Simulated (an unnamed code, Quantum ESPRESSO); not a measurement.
# 1T-CdI2, 1 layer: response to a perpendicular field, part 3 of 6

Aim: how 1T-CdI2, 1 layer screens a field along its normal, and what the field does to its bands.

Quantum ESPRESSO 7.5; plane-wave DFT, vdW-DF-cx, GBRV ultrasoft pseudopotentials made under PBE; geometry and cross-check by the unnamed code with PAW datasets.

So far. Step 3 (Self-consistent run: no field): The run needed 11 iterations to bring the estimated error under 1e-09 Ry; the largest force on any atom, held or free, is 0.16 eV/Å. Step 4 (Electrostatic potential): The vacuum is flat to 0.1 meV/Å, so its level is well defined. Inside the slab the curve depends on the local part of the pseudopotentials; only the vacuum level has a meaning of its own.

### Step 5. Bands along a path: no field

The density is frozen and the levels are solved along a path.

f0.bands.in reads:

```
&control
  prefix = 'f0.bands'
  outdir = './out'
  pseudo_dir = './pseudo'
  calculation = 'bands'
  tefield = .true.
  dipfield = .true.
/
&system
  ibrav = 0
  nat = 3
  ntyp = 2
  ecutwfc = 40
  ecutrho = 200
  input_dft = 'vdw-df-cx'
  occupations = 'smearing'
  smearing = 'fd'
  degauss = 0.004
  edir = 3
  emaxpos = 0.97
  eopreg = 0.04
  eamp = 0.0
  nbnd = 19
/
&electrons
  conv_thr = 1e-07
  mixing_beta = 0.4
  electron_maxstep = 120
  mixing_mode = 'local-TF'
/
ATOMIC_SPECIES
  I   126.9045  i_pbe_v1.uspp.F.UPF
  Cd  112.4140  cd_pbe_v1.uspp.F.UPF
CELL_PARAMETERS angstrom
  4.33318549760080 0.00000000000000 0.00000000000000
  -2.16659274880040 3.75264872023261 -0.00000000000000
  0.00000000000000 -0.00000000000000 19.42293265830000
ATOMIC_POSITIONS crystal
  I   0.666666666667 0.333333333333 0.411595321629
  Cd  0.000000000000 -0.000000000000 0.500000256538
  I   0.333333333333 0.666666666667 0.588404421833
K_POINTS crystal_b
4
  0.0000000000 0.0000000000 0.0000000000 14
  0.5000000000 0.0000000000 0.0000000000 14
  0.3333333333 0.3333333333 0.0000000000 14
  0.0000000000 0.0000000000 0.0000000000 1
```

Launch:

```
cp -r out/f0.save out/f0.bands.save
cp out/f0.xml out/f0.bands.xml
OMP_NUM_THREADS=1 mpirun -n 4 pw.x -nk 4 -in f0.bands.in > f0.bands.out
```

The log of the run:

```text
[banner, memory and clock lines left out]
Program PWSCF v.7.5 starts

          URL

     Presently no symmetry can be used with electric field

     IMPORTANT: XC functional enforced from input :
     Exchange-correlation= VDW-DF-CX
                           (   1   4  27   0   1   0   0)
     Any further DFT definition will be discarded
     Please, verify this is what you really want

     Atomic positions and unit cell read from directory:
     ./out/f0.bands.save/

     G-vector sticks info

     bravais-lattice index     =            0
     lattice parameter (alat)  =       8.1885  a.u.
     unit-cell volume          =    2131.3590 (a.u.)^3
     number of atoms/cell      =            3
     number of atomic types    =            2
     number of electrons       =        26.00
     number of Kohn-Sham states=           19
     kinetic-energy cutoff     =      40.0000  Ry
     charge density cutoff     =     200.0000  Ry
     Exchange-correlation= VDW-DF-CX
                           (   1   4  27   0   1   0   0)

     celldm(1)=   8.188534  celldm(2)=   0.000000  celldm(3)=   0.000000
     celldm(4)=   0.000000  celldm(5)=   0.000000  celldm(6)=   0.000000

     crystal axes: (cart. coord. in units of alat)
               a(1) = (   1.000000   0.000000   0.000000 )
               a(2) = (  -0.500000   0.866025  -0.000000 )
               a(3) = (   0.000000  -0.000000   4.482368 )

     reciprocal axes: (cart. coord. in units 2 pi/alat)
               b(1) = (  1.000000  0.577350  0.000000 )
               b(2) = ( -0.000000  1.154701  0.000000 )
               b(3) = ( -0.000000  0.000000  0.223096 )

     PseudoPot. # 1 for I  read from file:
     ./pseudo/i_pbe_v1.uspp.F.UPF
     Pseudo is Ultrasoft + core correction, Zval =  7.0
     Generated by new atomic code, or converted to UPF format
     Using radial grid of  893 points,  6 beta functions with:
                l(1) =   0
                l(2) =   0
                l(3) =   1
                l(4) =   1
                l(5) =   2
                l(6) =   2
     Q(r) pseudized with  8 coefficients,  rinner =    1.500   1.500   1.500
                                                       1.500   1.500

     PseudoPot. # 2 for Cd read from file:
     ./pseudo/cd_pbe_v1.uspp.F.UPF
     Pseudo is Ultrasoft + core correction, Zval = 12.0
     Generated by new atomic code, or converted to UPF format
     Using radial grid of  889 points,  6 beta functions with:
                l(1) =   0
                l(2) =   0
                l(3) =   1
                l(4) =   1
                l(5) =   2
                l(6) =   2
     Q(r) pseudized with  6 coefficients,  rinner =    1.000   1.000   1.000
                                                       1.000   1.000

     atomic species   valence    mass     pseudopotential
     I                 7.00   126.90450     I ( 1.00)
     Cd               12.00   112.41400     Cd( 1.00)

     No symmetry found

   Cartesian axes

     site n.     atom                  positions (alat units)
         1        I      tau(   1) = (   0.5000000   0.2886751   1.8449218  )
         2        Cd     tau(   2) = (   0.0000000   0.0000000   2.2411852  )
         3        I      tau(   3) = (  -0.0000000   0.5773503   2.6374452  )

     number of k points=    43  Fermi-Dirac smearing, width (Ry)=  0.0040
                       cart. coord. in units 2pi/alat
        k(    1) = (   0.0000000   0.0000000   0.0000000), wk =   0.0465116
        k(    2) = (   0.0357143   0.0206197   0.0000000), wk =   0.0465116
        k(    3) = (   0.0714286   0.0412393   0.0000000), wk =   0.0465116
        k(    4) = (   0.1071429   0.0618590   0.0000000), wk =   0.0465116
        k(    5) = (   0.1428571   0.0824786   0.0000000), wk =   0.0465116
        k(    6) = (   0.1785714   0.1030983   0.0000000), wk =   0.0465116
        k(    7) = (   0.2142857   0.1237179   0.0000000), wk =   0.0465116
        k(    8) = (   0.2500000   0.1443376   0.0000000), wk =   0.0465116
        k(    9) = (   0.2857143   0.1649572   0.0000000), wk =   0.0465116
        k(   10) = (   0.3214286   0.1855769   0.0000000), wk =   0.0465116
        k(   11) = (   0.3571429   0.2061965   0.0000000), wk =   0.0465116
        k(   12) = (   0.3928571   0.2268162   0.0000000), wk =   0.0465116
        k(   13) = (   0.4285714   0.2474358   0.0000000), wk =   0.0465116
        k(   14) = (   0.4642857   0.2680555   0.0000000), wk =   0.0465116
        k(   15) = (   0.5000000   0.2886751   0.0000000), wk =   0.0465116
        k(   16) = (   0.4880952   0.3092948   0.0000000), wk =   0.0465116
        k(   17) = (   0.4761905   0.3299144   0.0000000), wk =   0.0465116
        k(   18) = (   0.4642857   0.3505341   0.0000000), wk =   0.0465116
        k(   19) = (   0.4523810   0.3711537   0.0000000), wk =   0.0465116
        k(   20) = (   0.4404762   0.3917734   0.0000000), wk =   0.0465116
        k(   21) = (   0.4285714   0.4123930   0.0000000), wk =   0.0465116
        k(   22) = (   0.4166667   0.4330127   0.0000000), wk =   0.0465116
        k(   23) = (   0.4047619   0.4536324   0.0000000), wk =   0.0465116
        k(   24) = (   0.3928571   0.4742520   0.0000000), wk =   0.0465116
        k(   25) = (   0.3809524   0.4948717   0.0000000), wk =   0.0465116
        k(   26) = (   0.3690476   0.5154913   0.0000000), wk =   0.0465116
        k(   27) = (   0.3571429   0.5361110   0.0000000), wk =   0.0465116
        k(   28) = (   0.3452381   0.5567306   0.0000000), wk =   0.0465116
        k(   29) = (   0.3333333   0.5773503   0.0000000), wk =   0.0465116
        k(   30) = (   0.3095238   0.5361110   0.0000000), wk =   0.0465116
        k(   31) = (   0.2857143   0.4948717   0.0000000), wk =   0.0465116
        k(   32) = (   0.2619048   0.4536324   0.0000000), wk =   0.0465116
        k(   33) = (   0.2380952   0.4123930   0.0000000), wk =   0.0465116
        k(   34) = (   0.2142857   0.3711537   0.0000000), wk =   0.0465116
        k(   35) = (   0.1904762   0.3299144   0.0000000), wk =   0.0465116
        k(   36) = (   0.1666667   0.2886751   0.0000000), wk =   0.0465116
        k(   37) = (   0.1428571   0.2474358   0.0000000), wk =   0.0465116
        k(   38) = (   0.1190476   0.2061965   0.0000000), wk =   0.0465116
        k(   39) = (   0.0952381   0.1649572   0.0000000), wk =   0.0465116
        k(   40) = (   0.0714286   0.1237179   0.0000000), wk =   0.0465116
        k(   41) = (   0.0476190   0.0824786   0.0000000), wk =   0.0465116
        k(   42) = (   0.0238095   0.0412393   0.0000000), wk =   0.0465116
        k(   43) = (   0.0000000   0.0000000   0.0000000), wk =   0.0465116

[...]
-5.4373  -4.3359  -4.1617  -3.3775  -3.1400  -0.4013   2.1912   3.1847
     3.4811   3.8574   3.9496

          k = 0.4286 0.2474 0.0000 (  9124 PWs)   bands (ev):

   -14.3027 -14.2286 -10.3703 -10.3058 -10.2196 -10.1832 -10.1057  -6.5326
    -5.5373  -4.3388  -4.2081  -3.3684  -3.1536  -0.4899   2.1842   3.2435
     3.6202   3.8783   3.9426

          k = 0.4643 0.2681 0.0000 (  9128 PWs)   bands (ev):

   -14.2757 -14.2319 -10.3704 -10.3075 -10.2178 -10.1797 -10.0920  -6.5747
    -5.5991  -4.3352  -4.2365  -3.3645  -3.1621  -0.5452   2.1761   3.3085
     3.5384   3.9362   4.1612

          k = 0.5000 0.2887 0.0000 (  9106 PWs)   bands (ev):

   -14.2641 -14.2355 -10.3704 -10.3081 -10.2172 -10.1784 -10.0872  -6.5893
    -5.6201  -4.3330  -4.2460  -3.3635  -3.1650  -0.5640   2.1728   3.3556
     3.4757   3.9337   4.5024

          k = 0.4881 0.3093 0.0000 (  9122 PWs)   bands (ev):

   -14.2635 -14.2353 -10.3695 -10.3075 -10.2172 -10.1788 -10.0879  -6.5879
    -5.6166  -4.3335  -4.2597  -3.3621  -3.1751  -0.5522   2.1914   3.3609
     3.4845   3.9104   4.5062

          k = 0.4762 0.3299 0.0000 (  9134 PWs)   bands (ev):

   -14.2617 -14.2346 -10.3667 -10.3059 -10.2171 -10.1798 -10.0900  -6.5838
    -5.6063  -4.3352  -4.2994  -3.3583  -3.2043  -0.5181   2.2459   3.3770
     3.5102   3.8486   4.5196

          k = 0.4643 0.3505 0.0000 (  9128 PWs)   bands (ev):

   -14.2587 -14.2336 -10.3620 -10.3032 -10.2168 -10.1813 -10.0935  -6.5771
    -5.5892  -4.3612  -4.3390  -3.3535  -3.2495  -0.4651   2.3327   3.4047
     3.5487   3.7676   4.5417

          k = 0.4524 0.3712 0.0000 (  9132 PWs)   bands (ev):

   -14.2547 -14.2322 -10.3557 -10.2996 -10.2165 -10.1834 -10.0983  -6.5682
    -5.5654  -4.4397  -4.3467  -3.3493  -3.3060  -0.3982   2.4458   3.4455
     3.5715   3.7105   4.5725

          k = 0.4405 0.3918 0.0000 (  9118 PWs)   bands (ev):

   -14.2498 -14.2305 -10.3476 -10.2951 -10.2161 -10.1860 -10.1045  -6.5572
    -5.5352  -4.5292  -4.3605  -3.3677  -3.3470  -0.3233   2.5771   3.5020
     3.5138   3.7524   4.6117

          k = 0.4286 0.4124 0.0000 (  9114 PWs)   bands (ev):

   -14.2442 -14.2285 -10.3381 -10.2899 -10.2157 -10.1889 -10.1119  -6.5449
    -5.4988  -4.6245  -4.3833  -3.4279  -3.3474  -0.2465   2.7161   3.4267
     3.5778   3.8495   4.6590

          k = 0.4167 0.4330 0.0000 (  9126 PWs)   bands (ev):

   -14.2383 -14.2263 -10.3274 -10.2843 -10.2151 -10.1921 -10.1205  -6.5317
    -5.4566  -4.7205  -4.4176  -3.4802  -3.3512  -0.1733   2.8510   3.3444
     3.6773   3.9715   4.7135

          k = 0.4048 0.4536 0.0000 (  9146 PWs)   bands (ev):

   -14.2322 -14.2240 -10.3158 -10.2784 -10.2144 -10.1953 -10.1301  -6.5185
    -5.4092  -4.8130  -4.4650  -3.5197  -3.3586  -0.1082   2.9706   3.2752
     3.8031   4.1105   4.7739

          k = 0.3929 0.4743 0.0000 (  9132 PWs)   bands (ev):

   -14.2263 -14.2216 -10.3035 -10.2724 -10.2136 -10.1984 -10.1406  -6.5060
    -5.3572  -4.8980  -4.5247  -3.5437  -3.3697  -0.0543   3.0677   3.2224
     3.9522   4.2595   4.8377

          k = 0.3810 0.4949 0.0000 (  9114 PWs)   bands (ev):

   -14.2208 -14.2192 -10.2913 -10.2669 -10.2126 -10.2009 -10.1519  -6.4950
    -5.3017  -4.9724  -4.5934  -3.5524  -3.3848  -0.0131   3.1400   3.1871
     4.1151   4.4083   4.9001

          k = 0.3690 0.5155 0.0000 (  9114 PWs)   bands (ev):

   -14.2169 -14.2163 -10.2797 -10.2622 -10.2114 -10.2024 -10.1635  -6.4864
    -5.2448  -5.0336  -4.6657  -3.5477  -3.4037   0.0156   3.1691   3.1882
     4.2757   4.5430   4.9525

          k = 0.3571 0.5361 0.0000 (  9120 PWs)   bands (ev):

   -14.2148 -14.2130 -10.2698 -10.2588 -10.2098 -10.2021 -10.1750  -6.4805
    -5.1899  -5.0797  -4.7340  -3.5325  -3.4263   0.0332   3.1667   3.2133
     4.4123   4.6487   4.9792

          k = 0.3452 0.5567 0.0000 (  9132 PWs)   bands (ev):

   -14.2130 -14.2113 -10.2626 -10.2574 -10.2081 -10.1995 -10.1858  -6.4774
    -5.1450  -5.1096  -4.7868  -3.5095  -3.4523   0.0419   3.1779   3.2165
     4.4995   4.7151   4.9942

          k = 0.3333 0.5774 0.0000 (  9150 PWs)   bands (ev):

   -14.2115 -14.2115 -10.2585 -10.2585 -10.2070 -10.1943 -10.1943  -6.4765
    -5.1233  -5.1233  -4.8079  -3.4812  -3.4812   0.0441   3.1996   3.1996
     4.5261   4.7380   5.0033

          k = 0.3095 0.5361 0.0000 (  9116 PWs)   bands (ev):

   -14.2190 -14.2098 -10.2695 -10.2576 -10.2138 -10.1958 -10.1796  -6.4773
    -5.1620  -5.1057  -4.7335  -3.5445  -3.4174   0.0398   3.1195   3.2615
     4.4587   4.6271   4.9117

          k = 0.2857 0.4949 0.0000 (  9102 PWs)   bands (ev):

   -14.2373 -14.2103 -10.2886 -10.2611 -10.2213 -10.1914 -10.1669  -6.4721
    -5.2212  -5.0407  -4.5833  -3.6072  -3.3548   0.0369   3.0094   3.3202
     4.3170   4.3248   4.7827

          k = 0.2619 0.4536 0.0000 (  9076 PWs)   bands (ev):

   -14.2675 -14.2131 -10.3092 -10.2653 -10.2269 -10.1889 -10.1617  -6.4509
    -5.2406  -4.9472  -4.4123  -3.6562  -3.3034   0.0455   2.9031   3.3290
     4.0050   4.1486   4.5774

          k = 0.2381 0.4124 0.0000 (  9080 PWs)   bands (ev):

   -14.3092 -14.2184 -10.3278 -10.2693 -10.2322 -10.1897 -10.1661  -6.4091
    -5.2038  -4.8436  -4.2371  -3.6761  -3.2699   0.0695   2.8190   3.2272
     3.7505   3.9670   4.2973

          k = 0.2143 0.3712 0.0000 (  9098 PWs)   bands (ev):

   -14.3610 -14.2261 -10.3430 -10.2732 -10.2377 -10.1939 -10.1793  -6.3486
    -5.1069  -4.7427  -4.0668  -3.6538  -3.2570   0.1086   2.7588   3.0132
     3.5488   3.7571   4.0741

          k = 0.1905 0.3299 0.0000 (  9078 PWs)   bands (ev):

   -14.4201 -14.2359 -10.3551 -10.2782 -10.2436 -10.2007 -10.1983  -6.2772
    -4.9521  -4.6443  -3.9093  -3.5865  -3.2628   0.1590   2.7094   2.7620
     3.3428   3.5153   3.9207

          k = 0.1667 0.2887 0.0000 (  9094 PWs)   bands (ev):

   -14.4834 -14.2474 -10.3648 -10.2874 -10.2502 -10.2172 -10.2088  -6.2065
    -4.7453  -4.5344  -3.7728  -3.4849  -3.2805   0.2117   2.5242   2.6498
     3.1305   3.2629   3.8154

          k = 0.1429 0.2474 0.0000 (  9104 PWs)   bands (ev):

   -14.5472 -14.2597 -10.3731 -10.3045 -10.2575 -10.2296 -10.2166  -6.1482
    -4.4962  -4.3941  -3.6688  -3.3673  -3.2966   0.2495   2.3249   2.5631
     2.9345   3.0091   3.7465

          k = 0.1190 0.2062 0.0000 (  9093 PWs)   bands (ev):

   -14.6079 -14.2721 -10.3807 -10.3279 -10.2659 -10.2345 -10.2228  -6.1090
    -4.2186  -4.2130  -3.6113  -3.2912  -3.2515   0.2464   2.1801   2.4423
     2.7585   2.7804   3.6899

          k = 0.0952 0.1650 0.0000 (  9093 PWs)   bands (ev):

   -14.6623 -14.2838 -10.3877 -10.3523 -10.2746 -10.2350 -10.2268  -6.0886
    -3.9944  -3.9335  -3.5989  -3.2557  -3.1508   0.1785   2.0901   2.2698
     2.5398   2.6995   3.6038

          k = 0.0714 0.1237 0.0000 (  9103 PWs)   bands (ev):

   -14.7075 -14.2939 -10.3942 -10.3739 -10.2827 -10.2339 -10.2291  -6.0818
    -3.7559  -3.7026  -3.5750  -3.2017  -3.0739   0.0465   2.0293   2.0307
     2.3939   2.7205   3.4789

          k = 0.0476 0.0825 0.0000 (  9115 PWs)   bands (ev):

   -14.7415 -14.3018 -10.3994 -10.3904 -10.2891 -10.2324 -10.2302  -6.0822
    -3.6727  -3.5266  -3.4134  -3.1331  -3.0264  -0.1145   1.7783   1.9817
     2.3052   2.8320   3.3579

          k = 0.0238 0.0412 0.0000 (  9131 PWs)   bands (ev):

   -14.7625 -14.3067 -10.4029 -10.4006 -10.2931 -10.2312 -10.2307  -6.0846
    -3.6850  -3.3474  -3.3039  -3.0520  -3.0102  -0.2482   1.5908   1.9465
     2.2551   2.9740   3.2769

          k = 0.0000 0.0000 0.0000 (  9127 PWs)   bands (ev):

   -14.7696 -14.3084 -10.4041 -10.4041 -10.2945 -10.2308 -10.2308  -6.0857
    -3.6905  -3.2743  -3.2743  -3.0119  -3.0119  -0.3006   1.5212   1.9337
     2.2387   3.0528   3.2490

     XML data file, pseudopotentials, collected wavefunctions

Note: The following floating-point exceptions are signalling: IEEE_UNDERFLOW_FLAG
Note: The following floating-point exceptions are signalling: IEEE_UNDERFLOW_FLAG
Note: The following floating-point exceptions are signalling: IEEE_UNDERFLOW_FLAG
Note: The following floating-point exceptions are signalling: IEEE_UNDERFLOW_FLAG
[key lines of the parts left out:]
Dipole field         -0.0000 Ry au,
```

This step gave:

```
valence top, on the run's zero       : -2.999 eV
conduction bottom, on the run's zero : -0.5640 eV
gap by band count                    : 2.435 eV
```

Band numbers count within the set of bands kept for display. Electronic bands along the path, in eV, zero at the highest filled level of the SCF mesh; v1 is the highest filled band, c1 the lowest empty one:

```tsv
point	v4	v3	v2	v1	c1	c2	c3	c4
Γ	-0.26	-0.26	0.00	0.00	2.71	4.53	4.94	5.25
halfway	-1.04	-0.82	-0.48	-0.04	3.11	5.07	5.64	5.82
M	-1.32	-1.24	-0.35	-0.15	2.45	5.18	6.37	6.49
halfway	-1.71	-1.41	-0.47	-0.34	2.84	5.86	6.35	6.69
K	-2.11	-1.80	-0.47	-0.47	3.05	6.21	6.21	7.54
halfway	-1.52	-0.76	-0.47	-0.27	3.22	5.53	5.66	6.14
Γ	-0.26	-0.26	0.00	0.00	2.71	4.53	4.94	5.25
```

Along this path the valence top lies between Γ and M and the conduction bottom at M.

### Step 6. Self-consistent run: field 0.1 V/Å

eamp is the field in Hartree atomic units (1 a.u. = 51.42 V/Å). With dipfield on, it is the field in the vacuum beside an isolated sheet. The run starts from the density of the one before.

f1.in reads:

```
&control
  prefix = 'f1'
  outdir = './out'
  pseudo_dir = './pseudo'
  calculation = 'scf'
  tprnfor = .true.
  tefield = .true.
  dipfield = .true.
/
&system
  ibrav = 0
  nat = 3
  ntyp = 2
  ecutwfc = 40
  ecutrho = 200
  input_dft = 'vdw-df-cx'
  occupations = 'smearing'
  smearing = 'fd'
  degauss = 0.004
  edir = 3
  emaxpos = 0.97
  eopreg = 0.04
  eamp = 0.00194469
/
&electrons
  conv_thr = 1e-09
  mixing_beta = 0.4
  electron_maxstep = 120
  mixing_mode = 'plain'
  startingpot = 'file'
/
ATOMIC_SPECIES
  I   126.9045  i_pbe_v1.uspp.F.UPF
  Cd  112.4140  cd_pbe_v1.uspp.F.UPF
CELL_PARAMETERS angstrom
  4.33318549760080 0.00000000000000 0.00000000000000
  -2.16659274880040 3.75264872023261 -0.00000000000000
  0.00000000000000 -0.00000000000000 19.42293265830000
ATOMIC_POSITIONS crystal
  I   0.666666666667 0.333333333333 0.411595321629
  Cd  0.000000000000 -0.000000000000 0.500000256538
  I   0.333333333333 0.666666666667 0.588404421833
K_POINTS automatic
  6 6 1 0 0 0
```

Launch:

```
cp -r out/f0.save out/f1.save
OMP_NUM_THREADS=1 mpirun -n 4 pw.x -nk 2 -in f1.in > f1.out
```

The log of the run:

```text
[banner, memory and clock lines left out]
Program PWSCF v.7.5 starts
[...]
number of electrons       =        26.00
     number of Kohn-Sham states=           17
     kinetic-energy cutoff     =      40.0000  Ry
     charge density cutoff     =     200.0000  Ry
[...]
number of k points=    20  Fermi-Dirac smearing, width (Ry)=  0.0040
[...]
Dense  grid:   101877 G-vectors     FFT dimensions: (  40,  40, 180)
[...]
The initial density is read from file :
[...]
negative rho (up, down):  2.105E-02 0.000E+00
[...]
Starting wfcs are   17 randomized atomic wfcs
[...]
negative rho (up, down):  2.105E-02 0.000E+00
[...]
estimated scf accuracy    <       0.00483590 Ry
[...]
negative rho (up, down):  2.104E-02 0.000E+00
[...]
estimated scf accuracy    <       0.00947791 Ry
[...]
negative rho (up, down):  2.104E-02 0.000E+00
[...]
estimated scf accuracy    <       0.00000421 Ry
[...]
negative rho (up, down):  2.104E-02 0.000E+00
[...]
estimated scf accuracy    <       0.00000158 Ry
[...]
negative rho (up, down):  2.105E-02 0.000E+00
[...]
estimated scf accuracy    <       0.00000011 Ry
[...]
negative rho (up, down):  2.105E-02 0.000E+00
[...]
estimated scf accuracy    <       0.00000001 Ry
[...]
negative rho (up, down):  2.105E-02 0.000E+00
[...]
estimated scf accuracy    <          3.3E-09 Ry
[...]
negative rho (up, down):  2.105E-02 0.000E+00
[...]
Computed dipole along edir(3) :
        Dipole                0.0920 Ry au,          0.2338 Debye
        Dipole field          0.0005 Ry au,
        E field amplitude [Ha a.u.]:  1.9447E-03
        Potential amp.        0.0988 Ry
        Total length         35.2359 bohr
[...]
the Fermi energy is    -1.7716 ev
!    total energy              =    -245.37516236 Ry
     estimated scf accuracy    <          2.0E-10 Ry
     smearing contrib. (-TS)   =      -0.00000000 Ry
     internal energy E=F+TS    =    -245.37516236 Ry
[...]
one-electron contribution =    -544.91900587 Ry
     hartree contribution      =     282.46842983 Ry
     xc contribution           =    -135.36096451 Ry
     ewald contribution        =     152.43668610 Ry
     electric field correction =      -0.00030790 Ry
     convergence has been achieved in   8 iterations
     negative rho (up, down):  2.105E-02 0.000E+00
[...]
Total force =     0.008716     Total SCF correction =     0.000072
[...]
```

This step gave:

- free energy: -3338.4992 eV
- Fermi energy: -1.772 eV
- dipole along the normal: 0.04868 e·Å
- valence top, on the run's zero: -2.996 eV
- conduction bottom, on the run's zero: -0.5505 eV
- gap by band count: 2.446 eV

The dipole goes from -0.0000 to 0.0487 e Å, 0.4868 e Å per V/Å.

### Step 7. Electrostatic potential

f1.pot.in reads:

```
&inputpp
  prefix = 'f1'
  outdir = './out'
  filplot = 'f1.pot.dat'
  plot_num = 11
/
```

Launch:

```
OMP_NUM_THREADS=1 mpirun -n 4 pp.x -in f1.pot.in > f1.pot.out
```

Read from the output:

- slope of the potential above: 0.1001 eV/Å
- upper vacuum line continued to the top atoms, over the valence top: 6.427 eV
- slope of the potential below: 0.09993 eV/Å
- lower vacuum line continued to the bottom atoms, over the valence top: 6.625 eV

The slope in the vacuum is 0.100 eV/Å for an applied 0.10 V/Å, as it should be.

(Part 3 of 6 ends here.)

[Logs are printed without paths, hosts, clocks, repeated set-up lines and the standing remarks that a program may print on its own settings, such as how far it seeks lower states.]

[Hosts, paths, dates, database ids (printed as entryN), source tags and the programs' standing remarks are cut or masked in the printed files.]

[Maps of the electrostatic potential energy from the unnamed code leave out the sawtooth potential of an applied field or a dipole correction, so their vacuum need not be flat; planar profiles and work functions include it.]
